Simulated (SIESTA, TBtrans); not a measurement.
# benzoquinonedithiolate between adatoms on two Au(111) faces, 3 x 3 cell: electron transport, part 3 of 3

Aim: how much does the transmission of benzoquinonedithiolate between adatoms on two Au(111) faces, 3 x 3 cell hang on the level of theory, and what does each level cost? The current runs along the third cell vector; the first and last atoms are layers of the leads.

SIESTA 5.4.2 and TBtrans 5.4.2; PBE, numerical atomic orbitals (DZP), PseudoDojo norm-conserving files converted to PSML; other levels are named step by step (the session's first sound run).

So far, conductance (G₀): step 4 (T(E) at 0 V, case PBE, DZP) 0.263. Also open channels of the lead: step 4 7.68.

### Step 5. Self-consistent junction, 0 V, case basis SZP

This step: PBE, numerical atomic orbitals (SZP), PseudoDojo norm-conserving files converted to PSML; periodic run of the junction (SIESTA 5.4.2).

Changed here: basis SZP. A smaller basis is cheaper as a rule and a larger one more complete; the conductance shows what that is worth. The electrode was run again at this level first.

Input file DEV.fdf:

```
SystemLabel DEV
NumberOfAtoms 86
NumberOfSpecies 5
%block ChemicalSpeciesLabel
  1 79 Au
  2 16 S
  3 1 H
  4 6 C
  5 8 O
%endblock ChemicalSpeciesLabel
LatticeConstant 1.0 Ang
%block LatticeVectors
  8.845906 0.000000 0.000000
  4.422953 7.660779 0.000000
  0.000000 0.000000 31.277633
%endblock LatticeVectors
AtomicCoordinatesFormat Ang
%block AtomicCoordinatesAndAtomicSpecies
  0.000000 0.000000 1.203775 1
  1.474318 2.553593 1.203775 1
  2.948635 5.107186 1.203775 1
  2.948635 0.000000 1.203775 1
  4.422953 2.553593 1.203775 1
  5.897271 5.107186 1.203775 1
  5.897271 0.000000 1.203775 1
  7.371588 2.553593 1.203775 1
  8.845906 5.107186 1.203775 1
  1.474318 0.851198 3.611326 1
  2.948635 3.404791 3.611326 1
  4.422953 5.958384 3.611326 1
  4.422953 0.851198 3.611326 1
  5.897271 3.404791 3.611326 1
  7.371588 5.958384 3.611326 1
  7.371588 0.851198 3.611326 1
  8.845906 3.404791 3.611326 1
  10.320223 5.958384 3.611326 1
  2.948635 1.702395 6.018877 1
  4.422953 4.255988 6.018877 1
  5.897271 6.809581 6.018877 1
  5.897271 1.702395 6.018877 1
  7.371588 4.255988 6.018877 1
  8.845906 6.809581 6.018877 1
  8.845906 1.702395 6.018877 1
  10.320223 4.255988 6.018877 1
  11.794541 6.809581 6.018877 1
  4.422953 2.553593 8.185672 1
  3.465554 2.000813 10.259381 2
  5.808686 3.353661 11.301029 3
  4.029203 2.326245 11.865215 4
  5.169178 2.984430 12.094956 4
  2.136457 1.233438 12.863117 5
  3.190951 1.842267 13.001022 4
  5.654963 3.264908 13.461509 4
  6.709457 3.873737 13.599415 5
  3.676736 2.122745 14.367576 4
  4.816710 2.780931 14.597316 4
  3.037228 1.753516 15.161502 3
  5.380356 3.106367 16.203152 2
  4.422953 2.553593 18.276860 1
  1.474318 0.851198 20.443655 1
  2.948635 3.404791 20.443655 1
  4.422953 5.958384 20.443655 1
  4.422953 0.851198 20.443655 1
  5.897271 3.404791 20.443655 1
  7.371588 5.958384 20.443655 1
  7.371588 0.851198 20.443655 1
  8.845906 3.404791 20.443655 1
  10.320223 5.958384 20.443655 1
  2.948635 1.702395 22.851206 1
  4.422953 4.255988 22.851206 1
  5.897271 6.809581 22.851206 1
  5.897271 1.702395 22.851206 1
  7.371588 4.255988 22.851206 1
  8.845906 6.809581 22.851206 1
  8.845906 1.702395 22.851206 1
  10.320223 4.255988 22.851206 1
  11.794541 6.809581 22.851206 1
  0.000000 0.000000 25.258757 1
  1.474318 2.553593 25.258757 1
  2.948635 5.107186 25.258757 1
  2.948635 0.000000 25.258757 1
  4.422953 2.553593 25.258757 1
  5.897271 5.107186 25.258757 1
  5.897271 0.000000 25.258757 1
  7.371588 2.553593 25.258757 1
  8.845906 5.107186 25.258757 1
  1.474318 0.851198 27.666307 1
  2.948635 3.404791 27.666307 1
  4.422953 5.958384 27.666307 1
  4.422953 0.851198 27.666307 1
  5.897271 3.404791 27.666307 1
  7.371588 5.958384 27.666307 1
  7.371588 0.851198 27.666307 1
  8.845906 3.404791 27.666307 1
  10.320223 5.958384 27.666307 1
  2.948635 1.702395 30.073858 1
  4.422953 4.255988 30.073858 1
  5.897271 6.809581 30.073858 1
  5.897271 1.702395 30.073858 1
  7.371588 4.255988 30.073858 1
  8.845906 6.809581 30.073858 1
  8.845906 1.702395 30.073858 1
  10.320223 4.255988 30.073858 1
  11.794541 6.809581 30.073858 1
%endblock AtomicCoordinatesAndAtomicSpecies
XC.Functional GGA
XC.Authors PBE
PAO.BasisSize SZP
PAO.EnergyShift 0.01 Ry
PAO.SplitNorm 0.15
Mesh.Cutoff 300 Ry
ElectronicTemperature 300 K
Spin non-polarized
MaxSCFIterations 200
SCF.MustConverge true
SCF.DM.Tolerance 0.0001
SCF.H.Tolerance 0.001 eV
SCF.Mixer.Method Pulay
SCF.Mixer.Weight 0.05
SCF.Mixer.History 10
WriteMullikenPop 1
%block kgrid.MonkhorstPack
  4 0 0 0.0
  0 4 0 0.0
  0 0 2 0.0
%endblock kgrid.MonkhorstPack
%block TS.Elecs
  Left
  Right
%endblock TS.Elecs
%block TS.Elec.Left
  HS ELEC.TSHS
  chemical-potential Left
  semi-inf-direction -A3
  electrode-position 1
  bulk false
  Eta 0.0001 eV
  Out-of-core true
  tbt.Out-of-core false
%endblock TS.Elec.Left
%block TS.Elec.Right
  HS ELEC.TSHS
  chemical-potential Right
  semi-inf-direction +A3
  electrode-position end -1
  bulk false
  Eta 0.0001 eV
  Out-of-core true
  tbt.Out-of-core false
%endblock TS.Elec.Right
%block TS.ChemPots
  Left
  Right
%endblock TS.ChemPots
%block TS.ChemPot.Left
  mu V/2
  contour.eq
    begin
      C-Left
      T-Left
    end
%endblock TS.ChemPot.Left
%block TS.Contour.C-Left
  part circle
  from -130.0 eV + V/2 to -10 kT + V/2
  points 40
  method g-legendre
%endblock TS.Contour.C-Left
%block TS.Contour.T-Left
  part tail
  from prev to inf
  points 10
  method g-fermi
%endblock TS.Contour.T-Left
%block TS.ChemPot.Right
  mu -V/2
  contour.eq
    begin
      C-Right
      T-Right
    end
%endblock TS.ChemPot.Right
%block TS.Contour.C-Right
  part circle
  from -130.0 eV - V/2 to -10 kT - V/2
  points 40
  method g-legendre
%endblock TS.Contour.C-Right
%block TS.Contour.T-Right
  part tail
  from prev to inf
  points 10
  method g-fermi
%endblock TS.Contour.T-Right
TS.Elecs.Neglect.Principal true
TS.Contours.Eq.Pole 2.5 eV
%block TS.Contours.nEq
  neq
%endblock TS.Contours.nEq
%block TS.Contour.nEq.neq
  part line
  from -|V|/2 - 5 kT to |V|/2 + 5 kT
  delta 0.02 eV
  method mid-rule
%endblock TS.Contour.nEq.neq
SaveElectrostaticPotential true
DM.UseSaveDM true
SolutionMethod diagon
TS.HS.Save true
```

Command:

```bash
$ OMP_NUM_THREADS=1 mpirun -n 4 siesta DEV.fdf > szp.scf0.out
```

Output:

```text
[...]
initatomlists: Number of atoms, orbitals, and projectors:     86  1060  1970
siesta: k-grid: Number of k-points = 23
Attempting to read DM from file... Failed...
InitMesh: MESH = 80 x 80 x 360 = 2304000
[...]
iscf     Eharris(eV)        E_KS(eV)     FreeEng(eV)     dDmax    Ef(eV) dHmax(eV)
[...]
scf:   23  -300779.422864  -300779.423015  -300779.490775  0.000963 -2.959040  0.025082
   scf:   24  -300779.423047  -300779.423058  -300779.490821  0.000610 -2.958934  0.002703
   scf:   25  -300779.423063  -300779.423061  -300779.490822  0.000061 -2.959088  0.001419
   scf:   26  -300779.423062  -300779.423062  -300779.490823  0.000024 -2.959096  0.000753
[...]
SCF Convergence by DM+H criterion
max |DM_out - DM_in|         :     0.0000238603
max |H_out - H_in|      (eV) :     0.0007534512
SCF cycle converged after 26 iterations
siesta:         Total = -300779.423062
siesta:         Fermi =      -2.959096
dhscf: Vacuum level (max, mean) =    3.333818    2.604100 eV
Job completed
```

It took 16 min on 4 MPI ranks of Arm Neoverse V1, shared host; peak memory 1.5 GiB.

Numbers from this step:

```yaml
free_energy: -300779.4908 eV
fermi_energy: -2.959 eV
orbitals: 1060
```

The largest force on an atom between the electrode layers is 3.9 eV/Å, so this geometry lies far from its minimum at this level.

### Step 6. T(E) at 0 V, case basis SZP

This step: PBE, numerical atomic orbitals (SZP), PseudoDojo norm-conserving files converted to PSML; Hamiltonian of the periodic cell between leads' self-energies (TBtrans 5.4.2).

Input file TBT.fdf:

```
TS.Voltage 0 eV
TBT.HS DEV.TSHS
%block TBT.k
  4 0 0 0.0
  0 4 0 0.0
  0 0 1 0.0
%endblock TBT.k
%block TBT.Contour.line
  from -1.02 eV to 1.02 eV
  delta 0.04 eV
  method mid-rule
%endblock TBT.Contour.line
TBT.T.Bulk true
TBT.DOS.Gf true
TBT.T.Eig 3
TBT.Elecs.Eta 0.0001 eV
%include DEV.fdf
```

Command:

```bash
$ OMP_NUM_THREADS=1 mpirun -n 4 tbtrans TBT.fdf > szp.tbt0.out
```

Output:

```text
[set-up: chosen lines alone; mixer, timer, moment and ruler lines and repeats of a warning are left out throughout]
                           *  WELCOME TO TBtrans  *
reinit: Reading from file TBT.fdf
reinit: System Label: DEV
tbt: Number of transport k-points = 10
tbt: Electronic temperature (reference)             =  300.0000 K
tbt: No applied bias
tbt:           >> Electrodes <<
tbt: >> Left
tbt:   Chemical shift                               =    0.000000 eV
tbt:   Electronic temperature                       =  300.000000 K
[...]
tbt:   Electronic temperature                       =  300.000000 K
tbt:   Electrode self-energy imaginary Eta          =  0.1000E-03 eV
ts:              >> TBtrans contour <<
 Left principal cell is perfect!
 Right principal cell is perfect!
Region (32): [A]-device
  [ 28 -- 59 ]
  [ 1 -- 27 ]
  [ 28 -- 31 ]
  [ 60 -- 86 ]
  [ 42 -- 59 ]
Region (4): [TRI] device region
tbt: [memory] sum of electrode and sparse: 28.233 MB
tbt: Estimated file size of DEV.TBT.nc: 2.085 MB
[...]
Currents (ensure entire Fermi function window):
Left -> Right, V [V] / I [A]:  0.00000     V /  0.00000     A
Left -> Right, V [V] / P [W]:  0.00000     V /  0.00000     W
```

It took 9.6 min on 4 MPI ranks; peak memory 0.4 GiB.

This step gave:

* transmission at the Fermi level: 0.07443
* conductance: 0.1143 G₀
* thermopower: 139.2 μV/K

One spin. Transmission against energy, zero at the Fermi level:

```tsv
energy (eV)	transmission
-1.000	0.281
-0.960	0.211
-0.880	0.0685
-0.840	0.0267
-0.800	0.0153
-0.720	0.244
-0.680	0.829
-0.640	0.930
-0.560	0.578
-0.520	0.863
-0.440	1.55
-0.400	0.725
-0.360	0.450
-0.280	0.409
-0.240	0.496
-0.200	0.704
-0.160	0.980
-0.120	0.790
-0.080	0.380
-0.040	0.158
0.000	0.0744
0.040	0.0396
0.080	0.0231
0.120	0.0144
0.200	0.00723
0.240	0.00638
0.280	0.00689
0.360	0.0132
0.400	0.00992
0.440	0.00316
0.520	6.4e-4
0.560	5.2e-4
0.640	4.9e-4
0.680	5.3e-4
0.720	6.1e-4
0.800	8.7e-4
0.840	0.00107
0.880	0.00135
0.960	0.00222
1.000	0.00291
```

The conductance is 0.114 G0, 0.43 times that of the case PBE, DZP. That is a thermal mean; T at the Fermi level itself gives 0.0744 G0. The largest eigenchannels at the Fermi level pass 0.070 and 0.0039 (means over the transverse mesh). The thermopower is positive, since T(E) falls through the Fermi level.

### Step 7. Levels compared

This step: transmission of one junction over levels of basis, functional and code, with cost (SIESTA post-processed).

The levels are set side by side. They share one geometry, unless a row names other leads, so they differ by the settings that each row names.

Times from shared hosts. Ladder, by row:

```tsv
level	program	T at E_F, sum over listed spins	conductance (G0)	r.m.s. of T(E) from the first row	core-minutes, all zero-bias steps
PBE, DZP	TBtrans	0.1926	0.2632	0	329.3
basis SZP	TBtrans	0.07443	0.1143	0.2519	108.7
```

1e-10 stands for smaller values and for energies where a level's lead has no channel. Table of transmission by energy, zero at the Fermi level:

```tsv
energy (eV)	PBE, DZP	basis SZP
-1.000	0.0997	0.281
-0.920	0.0475	0.134
-0.880	0.0317	0.0685
-0.800	0.0190	0.0153
-0.720	0.0340	0.244
-0.640	0.136	0.930
-0.600	0.381	0.620
-0.560	1.26	0.578
-0.520	1.23	0.863
-0.440	0.782	1.55
-0.360	0.459	0.450
-0.320	0.732	0.396
-0.240	0.380	0.496
-0.160	0.680	0.980
-0.120	0.985	0.790
-0.040	0.429	0.158
0.000	0.193	0.0744
0.040	0.0942	0.0396
0.120	0.0302	0.0144
0.160	0.0190	0.00933
0.240	0.00887	0.00638
0.320	0.00806	0.00938
0.360	0.0121	0.0132
0.440	0.00447	0.00316
0.520	8.3e-4	6.4e-4
0.600	4.6e-4	4.9e-4
0.640	3.7e-4	4.9e-4
0.720	2.7e-4	6.1e-4
0.800	2.9e-4	8.7e-4
0.880	4.1e-4	0.00135
0.920	5.2e-4	0.00172
1.000	8.8e-4	0.00291
```

### Step 8. Outcome

```yaml
conductance_pbe_dzp: 0.263 G₀
conductance_basis_szp: 0.114 G₀
```

What this shows: The conductance is 0.263 G0 by PBE, DZP and spans 0.114 (basis SZP) to 0.263 G0 (PBE, DZP) over the 2 levels of the ladder counted here; side tests aren't counted. So the choice decides the result. Among rungs that give a conductance the cost spans 109 to 329 core-minutes on shared hosts, where costs within about 30 % count as alike and the number of cycles enters too; no other level comes within 10 % of the conductance by PBE, DZP. The geometry stands as built, unrelaxed; at zero bias the first case bears forces up to 2.3 eV/Å on atoms away from the electrode layers. Semilocal functionals misplace molecular levels, as a rule towards the Fermi level. The lower face lies in the electrode layer itself, so the junction's own Hamiltonian is kept there and the leads enter by their self-energies alone. The transverse mesh and the energy step were not refined, so the conductance is not shown to be converged. Spin-orbit coupling is left out. Of the session's 7 records, 1 is not shown: repeated electrode runs and relaxations, cycles of the same form as earlier ones, some side tests of settings, or summaries that rest on unsound runs.

[Logs are printed without paths, hosts, clocks, repeated set-up lines and the standing remarks that a program may print on its own settings, such as how far it seeks lower states.]

[Hosts, paths, dates, database ids (printed as entryN), source tags and the programs' standing remarks are cut or masked in the printed files.]

[The hand estimate by Mott's formula is printed only where it lies within 25 % of the full integral.]
